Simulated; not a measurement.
## 1T-SrBr2 bilayer, AA: gap against applied field, fitted and tested on a withheld row

System: 1T-SrBr2 bilayer, AA, 4 Br and 2 Sr in the cell. Cell as run: a = 4.451, b = 4.451, c = 27.117 Å, angles 90.0, 90.0, 120.0°, 6 atoms. From the study “1T-SrBr2 bilayer (AA) in a perpendicular field”.

Method: plane-wave DFT, PBEsol-D3(BJ), built-in PAW; response to a field along the normal, atoms held. The program's warnings: xc potential rough in thin density. Semilocal functionals give gaps that are too small, and excitons are not included. The field series itself is without spin-orbit coupling.

The smaller of the gaps on the path and on the k-mesh, counted as 0 under 0.03 eV; in a wide-gap layer a fall can come from a state in the tilted vacuum.

Computed values, one withheld:

```csv
applied field (V/Å),gap (eV)
-0.25,4.5216
-0.03,4.7370
0,4.7405
0.03,4.7370
0.15,?
0.25,4.5216
```

**Question.** What gap should the row at applied field = 0.15 V/Å hold? Fit a suitable law to the other rows.

**Law.** A field shifts band edges to first order where they sit on different layers and to second order through mixing, so the gap is fitted as a parabola in the field. In symbols, E_g = c0 + c1 F + c2 F², with gap in eV.

**Fit.** Least squares on 5 rows gives c0 = 4.74027, c1 = 0 and c2 = -3.4987.

```csv
applied field (V/Å),computed,fit,computed − fit
-0.25,4.5216,4.52160,0.00000
-0.03,4.7370,4.73712,-0.00012
0,4.7405,4.74027,0.00023
0.03,4.7370,4.73712,-0.00012
0.25,4.5216,4.52160,0.00000
```

The linear term is 0 eV per V/Å and the quadratic one -3.5 eV per (V/Å)².

**Prediction.** At applied field = 0.15 V/Å the law predicts 4.66155 eV. The computed value is 4.6571 eV, 0.00445 below the prediction (0.1 % of it). The row lies between fitted rows, so this is an interpolation. The miss is 35 times the rms residual of the fit, 0.00013.

So the prediction fails: the law follows the fitted rows but not this one.

Measured cost of this study's runs, whether or not they are used above (PBEsol-D3(BJ), SrBr2, 6 atoms, k-mesh 12×12×1, cutoff 420 eV), all on 4 threads of AMD EPYC 7R13 (Zen 3), shared host:

| run | runs | wall time |
| --- | --- | --- |
| SCF, bands and DOS | 2 | 22 to 24 s each |
| SCF and bands | 4 | 15 to 16 s each |

[Logs are printed without paths, hosts, clocks, repeated set-up lines and the standing remarks that a program may print on its own settings, such as how far it seeks lower states.]

[Hosts, paths, dates, database ids (printed as entryN), source tags and the programs' standing remarks are cut or masked in the printed files.]

[Maps of the electrostatic potential energy from the program leave out the sawtooth potential of an applied field or a dipole correction, so their vacuum need not be flat; planar profiles and work functions include it.]
